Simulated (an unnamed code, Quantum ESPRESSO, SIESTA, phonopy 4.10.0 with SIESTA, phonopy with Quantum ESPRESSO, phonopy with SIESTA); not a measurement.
# Li3SCl (Pm-3m): zone-centre modes from displaced atoms, part 2 of 2

Aim: the zone-centre modes of Li3SCl (Pm-3m) from the forces on displaced atoms, in more than one program.

Quantum ESPRESSO 7.5; DFT PBE, plane waves, GBRV ultrasoft pseudopotentials (first level; the others are named where they enter).

So far, highest optical zone-centre mode (no LO-TO term) (cm⁻¹): step 5 (force constants by phonopy, Quantum ESPRESSO PBE (own cell)) 560.

The structure was built from a prototype and need not be the compound's stable phase.

## 7. Forces on displaced atoms, SIESTA PBE DZP (own cell)

Level of this step: DFT PBE, numerical atomic orbitals (DZP), PseudoDojo norm-conserving pseudopotentials converted to PSML (SIESTA).

Input file forces.py:

```python
import os
import numpy as np
from ase.io import read, write
from ase.units import Rydberg
from ase.calculators.siesta import Siesta
from ase.calculators.siesta.parameters import Species
from glob import glob

def calculator(label):
    return Siesta(label='siesta', directory=label, command='mpirun -n 4 siesta < PREFIX.fdf > PREFIX.out', xc='PBE', basis_set='DZP',
                  energy_shift=0.005 * Rydberg, mesh_cutoff=800 * Rydberg, spin='non-polarized', pseudo_path=os.path.abspath('pseudo'), symlink_pseudos=True,
                  species=[Species(symbol=e, basis_set='DZP', pseudopotential=e + '.psml') for e in ['Cl', 'S', 'Li']],
                  fdf_arguments={'kgrid.MonkhorstPack': ['4 0 0 0.0', '0 4 0 0.0', '0 0 4 0.0'], 'SCF.DM.Tolerance': 1e-6, 'MaxSCFIterations': 200, 'SCF.MustConverge': True,
                                 'ElectronicTemperature': '0.01 eV', 'SCF.Mixer.Weight': 0.2, 'SCF.Mixer.History': 8, 'Diag.ParallelOverK': True, 'PAO.Polarization.NonPerturbative': True,
                                 'Grid.CellSampling': ['0.5 0.5 0.0', '0.5 0.0 0.5', '0.0 0.5 0.5']})

forces = []
for name in sorted(glob('POSCAR-*')):
    atoms = read(name, format='vasp')
    atoms.calc = calculator(name.replace('POSCAR', 'disp'))
    forces.append(atoms.get_forces())
    print(name, 'energy', round(atoms.get_potential_energy(), 6), 'eV  largest force', round(float(abs(forces[-1]).max()), 5), 'eV/A', flush=True)
np.save('forces.npy', np.array(forces))
```

Input file POSCAR:

```
Cl S  Li
 1.0000000000000000
     4.5944724000000017    0.0000000000000000    0.0000000000000000
     0.0000000000000000    4.5944724000000017    0.0000000000000000
     0.0000000000000000    0.0000000000000000    4.5944724000000017
 Cl  S   Li 
   1   1   3
Direct
  0.0000000000000000  0.0000000000000000  0.0000000000000000
  0.5000000000000000  0.5000000000000000  0.5000000000000000
  0.5000000000000000  0.5000000000000000  0.0000000000000000
  0.5000000000000000  0.0000000000000000  0.5000000000000000
  0.0000000000000000  0.5000000000000000  0.5000000000000000
```

Input file displace.py:

```python
import phonopy
from phonopy.interface.calculator import read_crystal_structure, write_supercells_with_displacements

cell, info = read_crystal_structure('POSCAR', interface_mode='vasp')
ph = phonopy.Phonopy(cell, supercell_matrix=[1, 1, 1], primitive_matrix='P')
ph.generate_displacements(distance=0.03)
write_supercells_with_displacements('vasp', ph.supercell, ph.supercells_with_displacements)
ph.save('phonopy_disp.yaml')
print(len(ph.supercells_with_displacements), 'displaced supercells of', len(ph.supercell), 'atoms')
```

Launch:

```sh
$ python displace.py
$ python forces.py
```

Output:

```text
POSCAR-001 energy -1340.719897 eV  largest force 0.03639 eV/A
POSCAR-002 energy -1340.716349 eV  largest force 0.24139 eV/A
POSCAR-003 energy -1340.718326 eV  largest force 0.16159 eV/A
```

Worked out from the results:

```
net force left over, by displaced cell : 1.00e-5, 4.00e-5, 9.00e-5 eV/Å
```

The largest force components lie between 0.036 and 0.24 eV/Å.

## 8. From forces to phonons, SIESTA PBE DZP (own cell)

Input file phonons.py:

```python
import numpy as np
import phonopy

ph = phonopy.load('phonopy_disp.yaml', produce_fc=False, is_nac=False)
f = np.load('forces.npy')
ph.forces = f - f.mean(axis=1, keepdims=True)
ph.produce_force_constants()
ph.symmetrize_force_constants()
ph.run_qpoints([[0, 0, 0]])
print('THz', np.round(ph.qpoints.frequencies[0], 3))
ph.set_irreps([0, 0, 0], degeneracy_tolerance=0.05)
ph.show_irreps()
```

Launch:

```sh
$ python phonons.py
```

Output:

```text
THz [-4.2   -4.2   -4.2   -3.811 -3.811 -3.811  0.     0.     0.     5.109
  5.109  5.109 17.77  17.77  17.77 ]

-------------------------------
  Irreducible representations
-------------------------------
q-point: [0. 0. 0.]
Point group: m-3m
Point group at q-point: m-3m

Original rotation matrices:

     1         2         3         4         5         6
 --------  --------  --------  --------  --------  --------
  1  0  0  -1  0  0   0 -1  0   0  1  0  -1  0  0   1  0  0
  0  1  0   0 -1  0   1  0  0  -1  0  0   0 -1  0   0  1  0
  0  0  1   0  0 -1   0  0  1   0  0 -1   0  0  1   0  0 -1

     7         8         9        10        11        12
 --------  --------  --------  --------  --------  --------
  0  1  0   0 -1  0   1  0  0  -1  0  0   0 -1  0   0  1  0
 -1  0  0   1  0  0   0 -1  0   0  1  0  -1  0  0   1  0  0
  0  0  1   0  0 -1   0  0 -1   0  0  1   0  0 -1   0  0  1

    13        14        15        16        17        18
 --------  --------  --------  --------  --------  --------
 -1  0  0   1  0  0   0  1  0   0 -1  0   0  0  1   0  0 -1
  0  1  0   0 -1  0   1  0  0  -1  0  0   1  0  0  -1  0  0
  0  0 -1   0  0  1   0  0 -1   0  0  1   0  1  0   0 -1  0

    19        20        21        22        23        24
 --------  --------  --------  --------  --------  --------
  0  0  1   0  0 -1   0  0  1   0  0 -1   0  0  1   0  0 -1
  0 -1  0   0  1  0  -1  0  0   1  0  0   0  1  0   0 -1  0
  1  0  0  -1  0  0   0 -1  0   0  1  0  -1  0  0   1  0  0

    25        26        27        28        29        30
 --------  --------  --------  --------  --------  --------
  0  0 -1   0  0  1   0  0 -1   0  0  1   0  0 -1   0  0  1
  1  0  0  -1  0  0   0 -1  0   0  1  0  -1  0  0   1  0  0
  0 -1  0   0  1  0  -1  0  0   1  0  0   0  1  0   0 -1  0

    31        32        33        34        35        36
 --------  --------  --------  --------  --------  --------
  0  0 -1   0  0  1   0  1  0   0 -1  0   1  0  0  -1  0  0
[...]
37        38        39        40        41        42
 --------  --------  --------  --------  --------  --------
[...]
43        44        45        46        47        48
 --------  --------  --------  --------  --------  --------
[...]
Transformation matrix:

 1.000  0.000  0.000
 0.000  1.000  0.000
 0.000  0.000  1.000

Rotation matrices after transformation matrix:

     E         i        C4        S4       C4^2       sgh
 --------  --------  --------  --------  --------  --------
[...]
C4        S4       C4^2       sgh       C2        sgd
 --------  --------  --------  --------  --------  --------
[...]
C4^2       sgh       C2        sgd       C3        S6
 --------  --------  --------  --------  --------  --------
[...]
C2        sgd       C3        S6        C4        S4
 --------  --------  --------  --------  --------  --------
[...]
C3        S6        C2        sgd       C3        S6
 --------  --------  --------  --------  --------  --------
[...]
C4        S4        C3        S6        C4        S4
 --------  --------  --------  --------  --------  --------
[...]
0  1  0   0 -1  0   0  0  1   0  0 -1   0  0  1   0  0 -1
  1  0  0  -1  0  0   1  0  0  -1  0  0   0 -1  0   0  1  0

    C3        S6        C2        sgd       C3        S6
 --------  --------  --------  --------  --------  --------
  0 -1  0   0  1  0  -1  0  0   1  0  0   0 -1  0   0  1  0
  0  0  1   0  0 -1   0  0  1   0  0 -1   0  0 -1   0  0  1
 -1  0  0   1  0  0   0  1  0   0 -1  0   1  0  0  -1  0  0

    C2        sgd       C3        S6        C4        S4
 --------  --------  --------  --------  --------  --------
 -1  0  0   1  0  0   0  1  0   0 -1  0   1  0  0  -1  0  0
  0  0 -1   0  0  1   0  0 -1   0  0  1   0  0 -1   0  0  1
  0 -1  0   0  1  0  -1  0  0   1  0  0   0  1  0   0 -1  0

Character table:

  1 (  -4.200): T1u
    ( 3,   0.0) ( 3, 180.0) ( 1,   0.0) ( 1, 180.0) ( 1, 180.0) ( 1,   0.0)
    ( 1,   0.0) ( 1, 180.0) ( 1, 180.0) ( 1,   0.0) ( 1, 180.0) ( 1,   0.0)
    ( 1, 180.0) ( 1,   0.0) ( 1, 180.0) ( 1,   0.0) ( 0,   0.0) ( 0,   0.0)
    ( 1, 180.0) ( 1,   0.0) ( 0,   0.0) ( 0,   0.0) ( 1,   0.0) ( 1, 180.0)
    ( 0,   0.0) ( 0,   0.0) ( 1, 180.0) ( 1,   0.0) ( 0,   0.0) ( 0,   0.0)
    ( 1,   0.0) ( 1, 180.0) ( 0,   0.0) ( 0,   0.0) ( 1,   0.0) ( 1, 180.0)
    ( 0,   0.0) ( 0,   0.0) ( 1, 180.0) ( 1,   0.0) ( 0,   0.0) ( 0,   0.0)
    ( 1, 180.0) ( 1,   0.0) ( 0,   0.0) ( 0,   0.0) ( 1,   0.0) ( 1, 180.0)

  4 (  -3.811): T2u
    ( 3,   0.0) ( 3, 180.0) ( 1, 180.0) ( 1,   0.0) ( 1, 180.0) ( 1,   0.0)
    ( 1, 180.0) ( 1,   0.0) ( 1, 180.0) ( 1,   0.0) ( 1,   0.0) ( 1, 180.0)
    ( 1, 180.0) ( 1,   0.0) ( 1,   0.0) ( 1, 180.0) ( 0,   0.0) ( 0,   0.0)
    ( 1,   0.0) ( 1, 180.0) ( 0,   0.0) ( 0,   0.0) ( 1, 180.0) ( 1,   0.0)
    ( 0,   0.0) ( 0,   0.0) ( 1,   0.0) ( 1, 180.0) ( 0,   0.0) ( 0,   0.0)
    ( 1, 180.0) ( 1,   0.0) ( 0,   0.0) ( 0,   0.0) ( 1, 180.0) ( 1,   0.0)
    ( 0,   0.0) ( 0,   0.0) ( 1,   0.0) ( 1, 180.0) ( 0,   0.0) ( 0,   0.0)
    ( 1,   0.0) ( 1, 180.0) ( 0,   0.0) ( 0,   0.0) ( 1, 180.0) ( 1,   0.0)

  7 (  -0.000): T1u
[...]
10 (   5.109): T1u
[...]
13 (  17.770): T1u
    ( 3,   0.0) ( 3, 180.0) ( 1,   0.0) ( 1, 180.0) ( 1, 180.0) ( 1,   0.0)
    ( 1,   0.0) ( 1, 180.0) ( 1, 180.0) ( 1,   0.0) ( 1, 180.0) ( 1,   0.0)
    ( 1, 180.0) ( 1,   0.0) ( 1, 180.0) ( 1,   0.0) ( 0,   0.0) ( 0,   0.0)
    ( 1, 180.0) ( 1,   0.0) ( 0,   0.0) ( 0,   0.0) ( 1,   0.0) ( 1, 180.0)
    ( 0,   0.0) ( 0,   0.0) ( 1, 180.0) ( 1,   0.0) ( 0,   0.0) ( 0,   0.0)
    ( 1,   0.0) ( 1, 180.0) ( 0,   0.0) ( 0,   0.0) ( 1,   0.0) ( 1, 180.0)
    ( 0,   0.0) ( 0,   0.0) ( 1, 180.0) ( 1,   0.0) ( 0,   0.0) ( 0,   0.0)
    ( 1, 180.0) ( 1,   0.0) ( 0,   0.0) ( 0,   0.0) ( 1,   0.0) ( 1, 180.0)
```

Numbers from this step:

```yaml
highest_optical_zone_centre_mode_no_lo_to_term: 592.7 cm⁻¹
lowest_optical_zone_centre_mode: -140.1 cm⁻¹
```

No LO-TO term; unit eigenvectors of the mass-weighted matrix. Modes at Γ, with each element's share of the kinetic energy (negative means imaginary):

| mode | frequency (cm⁻¹) | symmetry | Cl % | S % | Li % |
| --- | --- | --- | --- | --- | --- |
| 1 | -140.1 | T1u | 33 | 0 | 66 |
| 2 | -140.1 | T1u | 33 | 0 | 66 |
| 3 | -140.1 | T1u | 33 | 0 | 66 |
| 4 | -127.1 | T2u | 0 | 0 | 100 |
| 5 | -127.1 | T2u | 0 | 0 | 100 |
| 6 | -127.1 | T2u | 0 | 0 | 100 |
| 7 | 0.0 | T1u | 40 | 36 | 24 |
| 8 | 0.0 | T1u | 40 | 36 | 24 |
| 9 | 0.0 | T1u | 40 | 36 | 24 |
| 10 | 170.4 | T1u | 26 | 48 | 26 |
| 11 | 170.4 | T1u | 26 | 48 | 26 |
| 12 | 170.4 | T1u | 26 | 48 | 26 |
| 13 | 592.7 | T1u | 0 | 15 | 85 |
| 14 | 592.7 | T1u | 0 | 15 | 85 |
| 15 | 592.7 | T1u | 0 | 15 | 85 |

Displacements in mode 1 (-140.1 cm⁻¹), the largest set to 1:
```
Cl1  0.34 -0.03  0.45
S2  -0.03  0.00 -0.04
Li3 -0.77  0.06 -0.11
Li4 -0.77  0.01 -1.00
Li5 -0.08  0.06 -1.00
```

Displacements in mode 4 (-127.1 cm⁻¹), the largest set to 1:
```
Cl1  0.00  0.00  0.00
S2   0.00  0.00  0.00
Li3 -0.13  0.13  0.00
Li4  0.13  0.00 -1.00
Li5  0.00 -0.13  1.00
```

The highest optical mode goes from 560 cm⁻¹ in the first level to 593 cm⁻¹, in a cell 0.2 % larger, far more than the cell should explain.

## 9. Side by side: Quantum ESPRESSO PBE GBRV ultrasoft 45 (own cell) and SIESTA PBE DZP (own cell)

Both runs label their modes, so like is set beside like.

The SIESTA run has an energy shift of 0.005 Ry.

Worked out from the results:

* root-mean-square difference: 16.98 cm⁻¹
* largest difference: 32.72 cm⁻¹

Optical modes, paired by symmetry label. Frequencies side by side, by row:

| q (reciprocal lattice) | mode | Quantum ESPRESSO PBE GBRV ultrasoft 45 (own cell) (cm⁻¹) | SIESTA PBE DZP (own cell) (cm⁻¹) |
| --- | --- | --- | --- |
| 0 0 0 | 1 | -147.4 | -140.1 |
| 0 0 0 | 2 | -147.4 | -140.1 |
| 0 0 0 | 3 | -147.4 | -140.1 |
| 0 0 0 | 4 | -122.2 | -127.1 |
| 0 0 0 | 5 | -122.2 | -127.1 |
| 0 0 0 | 6 | -122.2 | -127.1 |
| 0 0 0 | 10 | 172.8 | 170.4 |
| 0 0 0 | 11 | 172.8 | 170.4 |
| 0 0 0 | 12 | 172.8 | 170.4 |
| 0 0 0 | 13 | 560 | 592.7 |
| 0 0 0 | 14 | 560 | 592.7 |
| 0 0 0 | 15 | 560 | 592.7 |

The largest difference on the solved modes is 32.7 cm⁻¹, 5.8 % of the first level's highest frequency, on a mode that goes from 560 to 593 cm⁻¹.

## 10. Forces on displaced atoms, SIESTA PBE SZP

Strictly confined atomic orbitals (SZP) keep the basis small; forces then carry an error of the basis and a ripple from the real-space grid.

This step: DFT PBE, numerical atomic orbitals (SZP), PseudoDojo norm-conserving pseudopotentials converted to PSML (SIESTA 5.4.2).

forces.py: that of step 7 with these lines changed.

```diff
@@ -9,5 +9,5 @@
 def calculator(label):
-    return Siesta(label='siesta', directory=label, command='mpirun -n 4 siesta < PREFIX.fdf > PREFIX.out', xc='PBE', basis_set='DZP',
-                  energy_shift=0.005 * Rydberg, mesh_cutoff=800 * Rydberg, spin='non-polarized', pseudo_path=os.path.abspath('pseudo'), symlink_pseudos=True,
-                  species=[Species(symbol=e, basis_set='DZP', pseudopotential=e + '.psml') for e in ['Cl', 'S', 'Li']],
+    return Siesta(label='siesta', directory=label, command='mpirun -n 4 siesta < PREFIX.fdf > PREFIX.out', xc='PBE', basis_set='SZP',
+                  energy_shift=0.01 * Rydberg, mesh_cutoff=800 * Rydberg, spin='non-polarized', pseudo_path=os.path.abspath('pseudo'), symlink_pseudos=True,
+                  species=[Species(symbol=e, basis_set='SZP', pseudopotential=e + '.psml') for e in ['Cl', 'S', 'Li']],
                   fdf_arguments={'kgrid.MonkhorstPack': ['4 0 0 0.0', '0 4 0 0.0', '0 0 4 0.0'], 'SCF.DM.Tolerance': 1e-6, 'MaxSCFIterations': 200, 'SCF.MustConverge': True,
```

Input file POSCAR:

```
Cl S  Li
 1.0000000000000000
     4.5916161000000004    0.0000000000000000    0.0000000000000000
     0.0000000000000000    4.5916161000000004    0.0000000000000000
     0.0000000000000000    0.0000000000000000    4.5916161000000004
 Cl  S   Li 
   1   1   3
Direct
  0.0000000000000000  0.0000000000000000  0.0000000000000000
  0.5000000000000000  0.5000000000000000  0.5000000000000000
  0.5000000000000000  0.5000000000000000  0.0000000000000000
  0.5000000000000000  0.0000000000000000  0.5000000000000000
  0.0000000000000000  0.5000000000000000  0.5000000000000000
```

displace.py is that of step 7.

Launch:

```sh
$ python displace.py
$ python forces.py
```

Output:

```text
POSCAR-001 energy -1339.962031 eV  largest force 0.03844 eV/A
POSCAR-002 energy -1339.958575 eV  largest force 0.23897 eV/A
POSCAR-003 energy -1339.960572 eV  largest force 0.16154 eV/A
```

Worked out from the results:

```yaml
net_force_left_over_by_displaced_cell: 1.00e-5, 4.00e-5, 3.00e-5 eV/Å
```

The largest force components lie between 0.038 and 0.24 eV/Å.

## 11. From forces to phonons, SIESTA PBE SZP

phonons.py is that of step 8.

Launch:

```sh
$ python phonons.py
```

Output:

```text
THz [-5.689 -5.689 -5.689 -4.207 -4.207 -4.207 -0.    -0.     0.     4.961
  4.961  4.961 17.778 17.778 17.778]

-------------------------------
  Irreducible representations
-------------------------------
q-point: [0. 0. 0.]
Point group: m-3m
Point group at q-point: m-3m

Original rotation matrices:

     1         2         3         4         5         6
 --------  --------  --------  --------  --------  --------
  1  0  0  -1  0  0   0 -1  0   0  1  0  -1  0  0   1  0  0
  0  1  0   0 -1  0   1  0  0  -1  0  0   0 -1  0   0  1  0
  0  0  1   0  0 -1   0  0  1   0  0 -1   0  0  1   0  0 -1

     7         8         9        10        11        12
 --------  --------  --------  --------  --------  --------
[...]
13        14        15        16        17        18
 --------  --------  --------  --------  --------  --------
[...]
37        38        39        40        41        42
[...]
43        44        45        46        47        48
[...]
Transformation matrix:

 1.000  0.000  0.000
 0.000  1.000  0.000
[...]
C2        sgd       C3        S6        C4        S4
[...]
C3        S6        C2        sgd       C3        S6
[...]
C4        S4        C3        S6        C4        S4
[...]
C3        S6        C2        sgd       C3        S6
 --------  --------  --------  --------  --------  --------
[...]
C2        sgd       C3        S6        C4        S4
 --------  --------  --------  --------  --------  --------
[...]
0  0 -1   0  0  1   0  0 -1   0  0  1   0  0 -1   0  0  1
  0 -1  0   0  1  0  -1  0  0   1  0  0   0  1  0   0 -1  0

Character table:

  1 (  -5.689): T2u
    ( 3,   0.0) ( 3, 180.0) ( 1, 180.0) ( 1,   0.0) ( 1, 180.0) ( 1,   0.0)
    ( 1, 180.0) ( 1,   0.0) ( 1, 180.0) ( 1,   0.0) ( 1,   0.0) ( 1, 180.0)
    ( 1, 180.0) ( 1,   0.0) ( 1,   0.0) ( 1, 180.0) ( 0,   0.0) ( 0,   0.0)
[...]
4 (  -4.207): T1u
[...]
7 (  -0.000): T1u
[...]
10 (   4.961): T1u
[...]
13 (  17.778): T1u
[...]
( 0,   0.0) ( 0,   0.0) ( 1, 180.0) ( 1,   0.0) ( 0,   0.0) ( 0,   0.0)
    ( 1, 180.0) ( 1,   0.0) ( 0,   0.0) ( 0,   0.0) ( 1,   0.0) ( 1, 180.0)
```

Worked out from the results:

| Item | Value |
| --- | --- |
| highest optical zone-centre mode (no LO-TO term) | 593 cm⁻¹ |
| lowest optical zone-centre mode | -189.8 cm⁻¹ |

No LO-TO term; unit eigenvectors of the mass-weighted matrix. Modes at Γ, with each element's share of the kinetic energy (negative means imaginary):

| mode | frequency (cm⁻¹) | symmetry | Cl % | S % | Li % |
| --- | --- | --- | --- | --- | --- |
| 1 | -189.8 | T2u | 0 | 0 | 100 |
| 2 | -189.8 | T2u | 0 | 0 | 100 |
| 3 | -189.8 | T2u | 0 | 0 | 100 |
| 4 | -140.3 | T1u | 31 | 0 | 69 |
| 5 | -140.3 | T1u | 31 | 0 | 69 |
| 6 | -140.3 | T1u | 31 | 0 | 69 |
| 7 | 0.0 | T1u | 40 | 36 | 24 |
| 8 | 0.0 | T1u | 40 | 36 | 24 |
| 9 | 0.0 | T1u | 40 | 36 | 24 |
| 10 | 165.5 | T1u | 29 | 48 | 23 |
| 11 | 165.5 | T1u | 29 | 48 | 23 |
| 12 | 165.5 | T1u | 29 | 48 | 23 |
| 13 | 593.0 | T1u | 0 | 15 | 85 |
| 14 | 593.0 | T1u | 0 | 15 | 85 |
| 15 | 593.0 | T1u | 0 | 15 | 85 |

The highest optical mode goes from 560 cm⁻¹ in the first level to 593 cm⁻¹ in the same cell.

## 12. Side by side: Quantum ESPRESSO PBE GBRV ultrasoft 45 (own cell) and SIESTA PBE SZP

The SIESTA run has an energy shift of 0.01 Ry.

Worked out from the results:

```
root-mean-square difference : 37.93 cm⁻¹
largest difference          : 67.56 cm⁻¹
```

Optical modes, paired by symmetry label. Frequencies side by side, by row:

| q (reciprocal lattice) | mode | Quantum ESPRESSO PBE GBRV ultrasoft 45 (own cell) (cm⁻¹) | SIESTA PBE SZP (cm⁻¹) |
| --- | --- | --- | --- |
| 0 0 0 | 1 | -147.4 | -140.3 |
| 0 0 0 | 2 | -147.4 | -140.3 |
| 0 0 0 | 3 | -147.4 | -140.3 |
| 0 0 0 | 4 | -122.2 | -189.8 |
| 0 0 0 | 5 | -122.2 | -189.8 |
| 0 0 0 | 6 | -122.2 | -189.8 |
| 0 0 0 | 10 | 172.8 | 165.5 |
| 0 0 0 | 11 | 172.8 | 165.5 |
| 0 0 0 | 12 | 172.8 | 165.5 |
| 0 0 0 | 13 | 560 | 593 |
| 0 0 0 | 14 | 560 | 593 |
| 0 0 0 | 15 | 560 | 593 |

The largest difference on the solved modes is 67.6 cm⁻¹, 12 % of the first level's highest frequency, on a mode that goes from 122i to 190i cm⁻¹.

## 13. The ladder

Results are set side by side.

Optical modes at the zone centre, no LO-TO term. Levels:

| level | volume (Å³/atom) | highest (cm⁻¹) | median (cm⁻¹) | lowest optical (cm⁻¹) | imaginary modes |
| --- | --- | --- | --- | --- | --- |
| Quantum ESPRESSO PBE GBRV ultrasoft 45 (own cell) | 19.36 | 560 | 25.3 | -147.4 | 6 |
| SIESTA PBE DZP (own cell) | 19.4 | 592.7 | 21.6 | -140.1 | 6 |
| SIESTA PBE SZP | 19.36 | 593 | 12.6 | -189.8 | 6 |

The highest mode spans 560.0 to 593.0 cm⁻¹ over the rows.

## 14. Results

```yaml
space_group_after_relaxation: Pm-3m
highest_and_lowest_optical_mode_quantum_espresso_pbe_gbrv_ultrasoft_45_own_cell: 560 and -147 cm⁻¹
highest_and_lowest_optical_mode_siesta_pbe_dzp_own_cell: 593 and -140 cm⁻¹
highest_and_lowest_optical_mode_siesta_pbe_szp: 593 and -190 cm⁻¹
highest_optical_zone_centre_mode_no_lo_to_term_first_level: 560.0 cm⁻¹
```

**Reading.** With Quantum ESPRESSO PBE the optical modes of Li3SCl at the zone centre run from 147i to 560 cm⁻¹, so the structure is a saddle point at this level. Without the LO-TO term the highest polar mode is the transverse one. In the first level's cell, SIESTA PBE SZP misses Quantum ESPRESSO PBE GBRV ultrasoft 45 by 6.8 % of its highest frequency (root mean square). Each in its own relaxed cell, SIESTA PBE DZP misses Quantum ESPRESSO PBE GBRV ultrasoft 45 by 3.0 % of its highest frequency (root mean square). SIESTA PBE DZP (own cell) and SIESTA PBE SZP stand 5.6 % apart by the same measure. Imaginary modes count as negative numbers here; near zero a small change of the force constants moves a frequency far, so these shares overstate differences in soft modes and another measure could rank the levels otherwise. Every level has imaginary modes at the zone centre, so this structure is a saddle point. No LO-TO term was added to the displaced-cell results, so polar modes near Γ lack their splitting. These are harmonic frequencies at zero temperature: anharmonic shifts and linewidths and thermal expansion are left out. The structure is a hypothetical one, built on a prototype.

[Host names and launcher messages were left out of these logs when they were recorded.]

[Logs are printed without paths, hosts, clocks, repeated set-up lines and the standing remarks that a program may print on its own settings, such as how far it seeks lower states.]

[Hosts, paths, dates, database ids (printed as entryN), source tags and the programs' standing remarks are cut or masked in the printed files.]
